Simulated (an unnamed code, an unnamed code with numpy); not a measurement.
Records of electronic-structure calculations.

```
! title: Band extrema and thermoelectric coefficients of Ge (6H polytype, cell built by hand)
! method: DFT r2SCAN, scalar-relativistic, plane waves, PAW; PAW set soft_1
! program: the unnamed code and the unnamed code with numpy post-processing
! settings of one run: cutoff 500 eV, 9×9×2 k-mesh, fixed occupations, PAW set soft 1
! cost: 5 runs, 11 min in all on 4 threads of Intel Xeon at 2.50GHz (Skylake/Cascade Lake), shared host (the runs of this entry)
! notes: This is not the structure that Ge takes at ambient pressure and room temperature (diamond type); it is a model or a phase of other conditions. Semilocal functionals usually give gaps that are too small, and light masses that are too light along with them. Spin–orbit coupling is left out, which can shift and split bands of the heavier elements. The cell was built by hand with ideal stacking and relaxed free-standing, without a substrate.
! gap: 0.320 eV, direct
! valence-band maximum: Γ
! conduction-band minimum: Γ
! electron masses (mₑ): 0.077, 0.077, 1.49
! hole masses along [100], from the top branch down (mₑ): 0.587, 0.0167, 0.566
! hole masses along [001], from the top branch down (mₑ): 0.494, 0.494, 0.0179
! Seebeck coefficient at 300 K, p-type 1e19 cm⁻³ (x, y, z): 250, 250, 216 µV/K
CELL_PARAMETERS angstrom
4.00521 0.00000 0.00000
-2.00261 3.46862 0.00000
0.00000 0.00000 19.69383
ATOMIC_POSITIONS crystal
Ge 0.00000 0.00000 0.68715
Ge 0.33333 0.66667 0.85468
Ge 0.66667 0.33333 0.02079
Ge 0.00000 0.00000 0.18715
Ge 0.66667 0.33333 0.35468
Ge 0.33333 0.66667 0.52079
Ge 0.00000 0.00000 0.81285
Ge 0.33333 0.66667 0.97921
Ge 0.66667 0.33333 0.14532
Ge 0.00000 0.00000 0.31285
Ge 0.66667 0.33333 0.47921
Ge 0.33333 0.66667 0.64532
```

[Launcher and loader lines and one remark on files are left out of these logs.]

[Logs are printed without paths, hosts, clocks, repeated set-up lines and the standing remarks that a program may print on its own settings, such as how far it seeks lower states.]

[Hosts, paths, dates, database ids (printed as entryN), source tags and the programs' standing remarks are cut or masked in the printed files.]
